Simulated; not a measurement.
# linear Ni chain: one chain at several levels of theory, part 2 of 4

How many channels does the linear Ni chain carry, and how sure is the answer?

DFT PBE, plane waves, PAW; relaxation of a chain's period (the session's first sound run).

So far. Step 2 (Relaxing the period, level PBE, cutoff 420 eV): The cell's length comes to 2.180 Å with an absolute moment of 1.19 μB a cell.

## (3) Bands of the perfect wire, level PBE, cutoff 420 eV

This step: DFT PBE, plane waves, PAW; channels and complex bands of a perfect chain.

At the relaxed period the Bloch states of the perfect chain are found at each energy: those that move forward count the open channels, and those that decay describe how a disturbance dies away inside the wire itself. An energy step of 0.035 eV is under the 0.039 eV that the program asks for its thermal average at 300 K.

The input, input.yaml:

```yaml
crystal:
  lattice:
    - [7.5, 0.0, 0.0]
    - [0.0, 7.5, 0.0]
    - [0.0, 0.0, 2.1798291865]
  atoms:
    - { symbol: Ni, position: [0.5, 0.5, 0.0], spin: 1.11 }
magnetization:
  spin_polarized: true
kpoints:
  mp_grid: { grid: [1, 1, 37] }
  band_path: { path: ["Γ", Z], npoints: 60 }
scf:
  occupations: { method: fermi_dirac, width: 0.05 }
hamiltonian:
  xc: pbe
output:
  transmission:
    e_range: [-2, 2]
    de: 0.035
    kmesh: [1, 1]
    reduced_basis: true
    leads: [[0, 0]]
  dos: { projected: true, e_range: [-6, 4] }
  write_potential: true
  write_density: true
  volumetric_format: npy
  elf: true
```

Run with:

```console
$ dft run input.yaml --threads 4 --pin off --max-ram 8192MiB --backend cpu --events-out ev --progress --plain --runs-dir out
```

Numbers of over 12 decimals in the logs are rounded to 6 here.

What it wrote:

```text
[...]
Crystal: 1 atoms, lattice volume = 122.615 Å³
Basis set: ecut = 420 eV, 2431 PW (Γ)
Bands: 14, of which v1, the nominal top of the filled ones, is band 9 counted from 1 (8 counted from 0)
Symmetry: 16 space group operations
[...]
k-points: 19 of 37
[...]
Starting moments: Σ|m| = 1.11 μB on 1 of 1 site
[...]
SCF iter   1: F=—  HF=-5835.723274 eV  |F-HF|=—  |Δ(HF+E_count)|=         —  Δρ=2.83e-2 (↑2.83e-2 ↓1.18e-2)  dr2=1.44e0  dr2_m=1.31e-1  M=1.263 μB ∫|m|=1.277 μB  β_m=0.30  ethr=3.10e-3  ⟨swp⟩=5.3  Hψ=3116  notcnv=0
[...]
SCF iter  26: F=-5836.959328 eV  HF=-5836.959328 eV  |F-HF|=2.90e-9  |Δ(HF+E_count)|=   3.49e-8  Δρ=3.17e-6 (↑6.74e-7 ↓3.17e-6)  dr2=5.40e-9  dr2_m=2.96e-9  M=1.139 μB ∫|m|=1.182 μB  ethr=5.56e-10  ⟨swp⟩=3.1  Hψ=1937  notcnv=0
SCF 1 converged in 26 iterations: F = -5836.959328 eV  dr2 = 5.40e-9
[...]
transmission: 6 of 36 steps passed
transmission: 9 of 36 steps passed
[...]
transmission: 36 of 36 steps passed
Symmetry: 8 space group operations
[...]
SCF iter   4: F=-5836.959327 eV  HF=-5836.959327 eV  |F-HF|=3.98e-10  |Δ(HF+E_count)|=   4.74e-7  Δρ=3.07e-6 (↑1.28e-6 ↓3.07e-6)  dr2=1.55e-9  dr2_m=4.53e-9  M=1.139 μB ∫|m|=1.182 μB  ethr=5.56e-10  ⟨swp⟩=1.8  Hψ=1322  notcnv=0
an SCF along what the orbitals of the run's state read of its open shells (or to have them read: on a GPU, or by another smearing), with 8 of the crystal's symmetry operations given up, reached no lower state that the run goes on to. This is no proof of a minimum
[...]
SCF iter   3: F=—  HF=-5836.959326 eV  |F-HF|=—  |Δ(HF+E_count)|=   1.61e-6  Δρ=1.33e-4 (↑8.76e-5 ↓1.33e-4)  dr2=2.97e-5  dr2_m=1.05e-6  M=1.139 μB ∫|m|=1.181 μB  ethr=1.85e-6  ⟨swp⟩=1.0  Hψ=1489  notcnv=0
[...]
WARN: The output density's exchange-correlation potential varies sharply where the density is thin. Do not read a vacuum level from v_tot or v_xc, or from such a field of the output density. On a cell that repeats whose density bears no net charge and no dipole along the vacuum's axis use v_es (v_loc + v_h of the components); under efield.dipole_correction with no amplitude use v_es + v_field, which holds any externa [...]
NSCF: frozen V_eff on 61 k-points
SCF converged after 26 iterations
Magnetization: 1.1391 μB (9.5695 up, 8.4305 down)
Absolute magnetization: 1.1823 μB (∫|ρ↑−ρ↓|, with the PAW one-centre terms)
[...]
Per-site moments (μB) at R_I (Å): [(1.100073, 0.899180)]
Free energy (F): -5836.959328 eV
[...]
Internal energy: -5836.938424 eV  (E = F + TS)
E sigma→0 (E₀):  -5836.948876 eV
Entropy (-TS):   -0.020904 eV (-20.904 meV/atom)
Fermi energy:    -2.848371 eV
[...]
--- Band table (eV; the first three rows and the last of 38) ---
  k-point 0 ↑: bands = [... 5 lower, -4.7020, -4.6264, -4.2699, -3.5337, -3.5337, -0.2914, -0.2914, 1.5805, ... 1 higher]
  k-point 1 ↑: bands = [... 5 lower, -4.6883, -4.6226, -4.2659, -3.5608, -3.5608, -0.2535, -0.2535, 1.6027, ... 1 higher]
  k-point 2 ↑: bands = [... 5 lower, -4.6472, -4.6114, -4.2541, -3.6385, -3.6385, -0.1430, -0.1430, 1.6693, ... 1 higher]
  k-point 18 ↓: bands = [... 5 lower, -4.7342, -3.0210, -2.6918, -2.4121, 1.3949, 5.3384, 7.5552, 7.5552, ... 1 higher]
--- Transmission ---
  basis      : 497 plane waves across, 3 finite elements along
  points     : 1, standing for a mesh of 1 x 1
  filling    : by the input's occupations and mesh, since the crystals that have channels conduct as metals do. If one of these is a semiconductor, that mesh has misplaced its level
  energies   : 115 from -2.000000 to 1.990000 eV about the Fermi level, 0.035000 eV apart; the leads are filled to 0.000000 eV, and channels, transmission and decay are at -0.005000 eV
  crystal 0  : Ni1, at the sites [0, 0], period 2.1798 Å: whole cells are its period
    offset         : up to 0.0000 Å between an atom of the period and one for which it stands
    filled         : 0.7 meV over the level at which it is neutral
    channels       : 1.000000e0 up, 5.000000e0 down
    conductance    : 4.1317e14 S/m² at 300 K; may be off by some 0.0 % by where its bands' edges are placed, 0.0 % from the distance to neutral
```

It took 26 s on 4 threads of Arm Neoverse V2, shared host; peak memory 0.47 GiB; 89 s of CPU time.

This step gave:

| Item | Value |
| --- | --- |
| energy at zero smearing | -5836.9489 eV |
| total moment | 1.139 μB |
| absolute moment | 1.182 μB |
| channels at the energy nearest the Fermi level, spin up | 1 |
| channels at the energy nearest the Fermi level, spin down | 5 |
| conductance of the lead as this run defines it | 3.000 G₀ |
| band gap | 0 eV |

Table of open channels of the lead by energy, zero at the Fermi level:

```csv
energy (eV),spin up,spin down
-2.00,3,1
-1.90,3,1
-1.79,4,3
-1.69,5,3
-1.58,5,3
-1.48,5,3
-1.37,6,3
-1.23,5,4
-1.12,5,4
-1.02,5,4
-0.92,5,4
-0.81,4,4
-0.70,3,5
-0.60,1,5
-0.49,1,5
-0.39,1,6
-0.28,1,6
-0.18,1,6
-0.07,1,5
-0.01,1,5
0.07,1,5
0.17,1,4
0.28,1,4
0.38,1,4
0.48,1,3
0.59,1,3
0.69,1,1
0.80,1,1
0.91,1,1
1.01,1,1
1.11,1,1
1.22,1,1
1.36,1,1
1.47,1,1
1.57,1,1
1.68,1,1
1.78,1,1
1.89,1,1
1.99,1,1
```

Spin up; the slowest values at each energy, most degenerate partners merged, listed up to 1.5 1/Å. The Im kz of the slowest decaying states by energy, zero at the Fermi level:

```csv
energy (eV),decay 1 (Å⁻¹),decay 2 (Å⁻¹),decay 3 (Å⁻¹),decay 4 (Å⁻¹)
-2.000,0.255,0.561,0.822,1.32
-1.790,0.138,0.682,1.30,1.31
-1.615,0.514,1.29,1.29,1.45
-1.405,1.27,1.27,1.43,-
-1.195,0.291,1.25,1.25,1.40
-0.985,0.604,1.22,1.23,1.38
-0.810,0.287,0.749,1.20,1.22
-0.600,0.135,0.241,0.593,0.876
-0.390,0.240,0.361,0.759,0.974
-0.215,0.292,0.434,0.861,1.04
-0.005,0.334,0.507,0.958,1.11
0.205,0.363,0.567,1.04,1.08
0.415,0.381,0.619,1.05,1.10
0.590,0.390,0.658,1.03,1.11
0.800,0.394,0.700,1.00,1.10
1.010,0.391,0.737,0.971,1.09
1.185,0.384,0.766,0.946,1.08
1.395,0.368,0.798,0.914,1.06
1.605,0.346,0.827,0.882,1.05
1.815,0.315,0.848,0.854,1.04
```

Spin down; the slowest values at each energy, most degenerate partners merged, listed up to 1.5 1/Å. The Im kz of the slowest decaying states by energy, zero at the Fermi level:

| energy (eV) | decay 1 (Å⁻¹) | decay 2 (Å⁻¹) | decay 3 (Å⁻¹) | decay 4 (Å⁻¹) |
| --- | --- | --- | --- | --- |
| -2.000 | 0.233 | 0.579 | 1.05 | 1.13 |
| -1.790 | 0.497 | 0.981 | 1.08 | 1.28 |
| -1.615 | 0.415 | 0.914 | 1.02 | 1.27 |
| -1.405 | 0.280 | 0.817 | 0.949 | 1.25 |
| -1.195 | 0.690 | 0.860 | 1.23 | 1.25 |
| -0.985 | 0.507 | 0.750 | 1.21 | 1.23 |
| -0.810 | 0.205 | 0.629 | 1.19 | 1.21 |
| -0.600 | 0.408 | 1.17 | 1.19 | 1.35 |
| -0.390 | 1.15 | 1.16 | 1.32 | - |
| -0.215 | 1.13 | 1.14 | 1.30 | 1.49 |
| -0.005 | 0.461 | 1.11 | 1.12 | 1.28 |
| 0.205 | 0.249 | 0.664 | 1.09 | 1.10 |
| 0.415 | 0.554 | 0.798 | 1.06 | 1.08 |
| 0.590 | 0.226 | 0.694 | 0.885 | 1.04 |
| 0.800 | 0.162 | 0.347 | 0.817 | 0.971 |
| 1.010 | 0.221 | 0.433 | 0.913 | 0.979 |
| 1.185 | 0.249 | 0.490 | 0.953 | 0.979 |
| 1.395 | 0.267 | 0.548 | 0.922 | 1.00 |
| 1.605 | 0.271 | 0.598 | 0.890 | 0.989 |
| 1.815 | 0.264 | 0.642 | 0.856 | 0.977 |

The electronic bands at the labelled points (eV, zero at the Fermi level):

```
  point   up 7   up 8   up 9  up 10  down 7  down 8  down 9  down 10
      Γ  -1.78  -1.42  -0.69  -0.69   -0.78   -0.47    0.61     0.61
halfway  -2.03  -1.51  -1.14  -0.55   -0.92   -0.47   -0.16    -0.16
      Z  -1.25  -0.87  -0.77   4.23   -0.17    0.16    0.44     4.29
```

Spin density in the ca plane at fractional y = 0.500, with atoms of Ni within 0.2 Å of it.

Ten even steps from '0' (0.0 e/Å³) to '9' (3.9 e/Å³), each cell a mean:
```
00000000000
00000000000
00000000000
00000000000
00000000000
00000000000
00000000000
00000000000
00000000000
00000000000
32100000012
97300000037
54100000014
00000000000
00000000000
00000000000
00000000000
00000000000
00000000000
00000000000
00000000000
00000000000
00000000000
00000000000
```
Columns run along c (2.2 Å), rows up along a (7.5 Å). Atoms in or near the plane, at fractional coordinates: Ni at (0.00, 0.50).

Electrostatic potential energy in the ca plane at fractional y = 0.500, with atoms of Ni within 0.2 Å of it. With pseudopotentials it is smooth inside the atoms' cores, unlike the true potential.

Values in eV, 24 rows by 11 columns, each cell a mean:
```
  2   2   2   2   2   2   2   2   2   2   2
  2   2   2   2   2   2   2   2   2   2   2
  2   2   2   2   2   2   2   2   2   2   2
  2   2   2   2   2   2   2   2   2   2   2
  2   2   2   2   2   2   2   2   2   2   2
  2   2   2   2   2   2   2   2   2   2   2
  1   1   1   1   1   2   2   1   1   1   1
 -1  -1  -1   0   0   1   1   0   0  -1  -1
 -9  -8  -5  -3  -2  -1  -1  -2  -3  -5  -8
-35 -32 -24 -13  -6  -4  -4  -6 -13 -24 -32
-62 -60 -52 -34 -16  -7  -7 -16 -34 -52 -60
-64 -64 -63 -46 -23 -10 -10 -23 -46 -63 -64
-64 -63 -58 -40 -19  -8  -8 -19 -40 -58 -63
-48 -45 -35 -21  -9  -5  -5  -9 -21 -35 -45
-15 -14  -9  -5  -3  -2  -2  -3  -5  -9 -14
 -3  -2  -2  -1   0   0   0   0  -1  -2  -2
  0   0   1   1   1   1   1   1   1   1   0
  2   2   2   2   2   2   2   2   2   2   2
  2   2   2   2   2   2   2   2   2   2   2
  2   2   2   2   2   2   2   2   2   2   2
  2   2   2   2   2   2   2   2   2   2   2
  2   2   2   2   2   2   2   2   2   2   2
  2   2   2   2   2   2   2   2   2   2   2
  2   2   2   2   2   2   2   2   2   2   2
```
Columns run along c (2.2 Å; values clipped at the 3rd and 97th percentile), rows up along a (7.5 Å). Atoms in or near the plane, at fractional coordinates: Ni at (0.00, 0.50).

ELF in the ca plane at fractional y = 0.500, with atoms of Ni within 0.2 Å of it. It is the smooth field of the valence electrons, not physical close to the nuclei.

Ten even steps from '_' (0.00) to '@' (0.70), each cell a mean:
```
______________________
______________________
______________________
______________________
......................
::::::::::::::::::::::
::::----------------::
::::------====------::
--::::::--====--::::::
====--::::----::::--==
##**==--::----::--==**
@@%%**==--::::--==**%%
%%##++--::----::--++##
++==----::----::----==
----::::--====--::::--
::::::----====----::::
----------------------
::::::::::::::::::::::
::....................
........________......
______________________
______________________
______________________
______________________
```
Columns run along c (2.2 Å), rows up along a (7.5 Å). Atoms in or near the plane, at fractional coordinates: Ni at (0.00, 0.50).

By hand: the program gives 4.1317 × 10^14 S/m² over the cell's cross-section of 56.25 Å² = 5.625 × 10^-19 m², so one cell conducts 2.324 × 10^-4 S. Divided by G0 = 2e²/h = 7.748 × 10^-5 S this is 3.00 G0, a resistance of 4.30 kΩ.

At the computed energy nearest the Fermi level there are 1 spin-up and 5 spin-down channels, and the thermal average gives 3.00 G₀.

## (4) Relaxing the period

This step: DFT LDA, plane waves, PAW; relaxation of a chain's period.

The relaxation is repeated under another functional. LDA has no gradient terms and tends to overbind, so it marks the short end of the likely bond lengths.

input.yaml, the sections that differ from step 3:

```yaml
crystal:
  lattice:
    - [7.5, 0.0, 0.0]
    - [0.0, 7.5, 0.0]
    - [0.0, 0.0, 2.3064]
  atoms:
    - { symbol: Ni, position: [0.5, 0.5, 0.0], spin: 1.0 }
kpoints:
  mp_grid: { grid: [1, 1, 35] }
hamiltonian:
  xc: lda
relax:
  cell: { fix: [a, b, alpha, beta, gamma] }
  max_steps: 60
# magnetization, scf: as in step 3
# output: removed
```

What it wrote:

```text
[...]
Crystal: 1 atoms, lattice volume = 129.735 Å³
Basis set: ecut = 420 eV, 2527 PW (Γ)
Bands: 14, of which v1, the nominal top of the filled ones, is band 9 counted from 1 (8 counted from 0)
Symmetry: 16 space group operations
[...]
k-points: 18 of 35
[...]
Starting moments: Σ|m| = 1 μB on 1 of 1 site
[...]
-0.107487       0.000000       0.000000
        0.000000      -0.107487       0.000000
        0.000000       0.000000       0.002156
  P = ⅓ Tr σ = -0.0709 GPa (-0.709 kbar)
--- Relaxed structure (5 steps of the walk, 5 accepted, 2 SCFs on fresh bases) ---
[...]
cell:  # Å, volume = 118.0616 Å³
    - [7.5, 0.0, 0.0]
    - [0.0, 7.5, 0.0]
    - [0.0, 0.0, 2.098872]
  atoms:
    - { symbol: Ni, position: [0.5, 0.5, 0.0] }
[key lines of the parts left out:]
SCF converged after 8 iterations
Magnetization: 1.1017 μB (9.5509 up, 8.4491 down)
Free energy (F): -5769.943115 eV
Fermi energy:    -3.149677 eV
```

Wall time 6.6 s (4 threads); peak memory 0.37 GiB; 23 s of CPU time.

Relaxation path:

```
step  energy less that of the first step (eV)  largest force component (eV/Å)  pressure (GPa)  volume (Å³)
   1                                   0.0000                          0.0000           -1.32       129.73
   2                                  -0.0858                          0.0000           -1.02       125.59
   3                                  -0.1578                          0.0000           -0.27       119.27
   4                                  -0.1601                          0.0000           -0.06       117.97
  5*                                  -0.1595                          0.0000           -0.05       117.97
   6                                  -0.1595                          0.0000           -0.07       118.06
  7*                                  -0.1595                          0.0000           -0.07       118.06
```

Relaxation steps marked * repeat the geometry before them on a plane-wave basis chosen anew for their cell, so energy and pressure can jump there.

```
cell as run  before  after  change
      c (Å)   2.306  2.099  -9.0 %
```

The relaxed structure:

```
Ni
1.0
     7.50000    0.00000    0.00000
     0.00000    7.50000    0.00000
     0.00000    0.00000    2.09887
Ni
1
Direct
  0.50000 0.50000 0.00000
```

The cell's length comes to 2.099 Å, -3.7 % against the first run, with an absolute moment of 1.14 μB a cell.

## (5) Bands of the perfect wire, level LDA, cutoff 420 eV

This step: DFT LDA, plane waves, PAW; channels and complex bands of a perfect chain.

The channels are counted again under LDA, at the period that it gave.

input.yaml, the sections that differ from step 4:

```yaml
crystal:
  lattice:
    - [7.5, 0.0, 0.0]
    - [0.0, 7.5, 0.0]
    - [0.0, 0.0, 2.0988721384]
  atoms:
    - { symbol: Ni, position: [0.5, 0.5, 0.0], spin: 1.06 }
kpoints:
  mp_grid: { grid: [1, 1, 39] }
  band_path: { path: ["Γ", Z], npoints: 60 }
output:
  transmission:
    e_range: [-2, 2]
    de: 0.035
    kmesh: [1, 1]
    reduced_basis: true
    leads: [[0, 0]]
  dos: { projected: true, e_range: [-6, 4] }
# magnetization, scf, hamiltonian: as in step 4
# relax: removed
```

What it wrote:

```text
[...]
Crystal: 1 atoms, lattice volume = 118.062 Å³
Basis set: ecut = 420 eV, 2319 PW (Γ)
Bands: 14, of which v1, the nominal top of the filled ones, is band 9 counted from 1 (8 counted from 0)
Symmetry: 16 space group operations
[...]
k-points: 20 of 39
[...]
Starting moments: Σ|m| = 1.06 μB on 1 of 1 site
[...]
--- Transmission ---
  basis      : 497 plane waves across, 3 finite elements along
  points     : 1, standing for a mesh of 1 x 1
[...]
crystal 0  : Ni1, at the sites [0, 0], period 2.0989 Å: whole cells are its period
[...]
filled         : 0.3 meV over the level at which it is neutral
    channels       : 1.000000e0 up, 6.000000e0 down
[...]
[key lines of the parts left out:]
SCF converged after 11 iterations
Magnetization: 1.1132 μB (9.5566 up, 8.4434 down)
Free energy (F): -5769.942583 eV
Fermi energy:    -3.158795 eV
```

Elapsed: 15 s, on 4 threads; peak memory 0.44 GiB.

At the computed energy nearest the Fermi level there are 1 spin-up and 6 spin-down channels, and the thermal average gives 3.36 G₀.

## (6) The relaxed wire

This step: DFT PBEsol, plane waves, PAW; relaxation of a chain's period.

The relaxation is repeated under another functional. PBEsol weakens PBE's gradient terms and usually lands between LDA and PBE.

input.yaml, the sections that differ from step 5:

```yaml
crystal:
  lattice:
    - [7.5, 0.0, 0.0]
    - [0.0, 7.5, 0.0]
    - [0.0, 0.0, 2.3064]
  atoms:
    - { symbol: Ni, position: [0.5, 0.5, 0.0], spin: 1.0 }
kpoints:
  mp_grid: { grid: [1, 1, 35] }
hamiltonian:
  xc: pbesol
relax:
  cell: { fix: [a, b, alpha, beta, gamma] }
  max_steps: 60
# magnetization, scf: as in step 5
# output: removed
```

What it wrote:

```text
[...]
Crystal: 1 atoms, lattice volume = 129.735 Å³
Basis set: ecut = 420 eV, 2527 PW (Γ), exchange–correlation on 108×108×32 points (8 copies of the dense FFT grid, shifted against one another)
Bands: 14, of which v1, the nominal top of the filled ones, is band 9 counted from 1 (8 counted from 0)
Symmetry: 16 space group operations
[...]
-0.106754       0.000000       0.000000
        0.000000      -0.106754       0.000000
        0.000000       0.000000      -0.012534
  P = ⅓ Tr σ = -0.0753 GPa (-0.753 kbar)
--- Relaxed structure (3 steps of the walk, 3 accepted, 1 SCFs on fresh bases) ---
[...]
cell:  # Å, volume = 120.2703 Å³
    - [7.5, 0.0, 0.0]
    - [0.0, 7.5, 0.0]
    - [0.0, 0.0, 2.138139]
  atoms:
    - { symbol: Ni, position: [0.5, 0.5, 0.0] }
[key lines of the parts left out:]
SCF converged after 12 iterations
Magnetization: 1.1311 μB (9.5655 up, 8.4345 down)
Free energy (F): -5801.773540 eV
Fermi energy:    -2.929800 eV
```

Elapsed: 6.3 s, on 4 threads; peak memory 0.41 GiB; 22 s of CPU time.

Step by step:

| step | energy less that of the first step (eV) | largest force component (eV/Å) | pressure (GPa) | volume (Å³) |
| --- | --- | --- | --- | --- |
| 1 | 0.0000 | 0.0000 | -1.05 | 129.73 |
| 2 | -0.0523 | 0.0000 | -0.80 | 126.48 |
| 3 | -0.0988 | 0.0000 | -0.08 | 120.27 |
| 4* | -0.0982 | 0.0000 | -0.08 | 120.27 |

Relaxation steps marked * repeat the geometry before them on a plane-wave basis chosen anew for their cell, so energy and pressure can jump there.

```csv
cell as run,before,after,change
c (Å),2.306,2.138,-7.3 %
```

The relaxed structure:

```
Ni
1.0
     7.50000    0.00000    0.00000
     0.00000    7.50000    0.00000
     0.00000    0.00000    2.13814
Ni
1
Direct
  0.50000 0.50000 0.00000
```

The cell's length comes to 2.138 Å, -1.9 % against the first run, with an absolute moment of 1.17 μB a cell.

[end of part 2 of 4]

[Logs are printed without paths, hosts, clocks, repeated set-up lines and the standing remarks that a program may print on its own settings, such as how far it seeks lower states.]

[Hosts, paths, dates, database ids (printed as entryN), source tags and the programs' standing remarks are cut or masked in the printed files.]
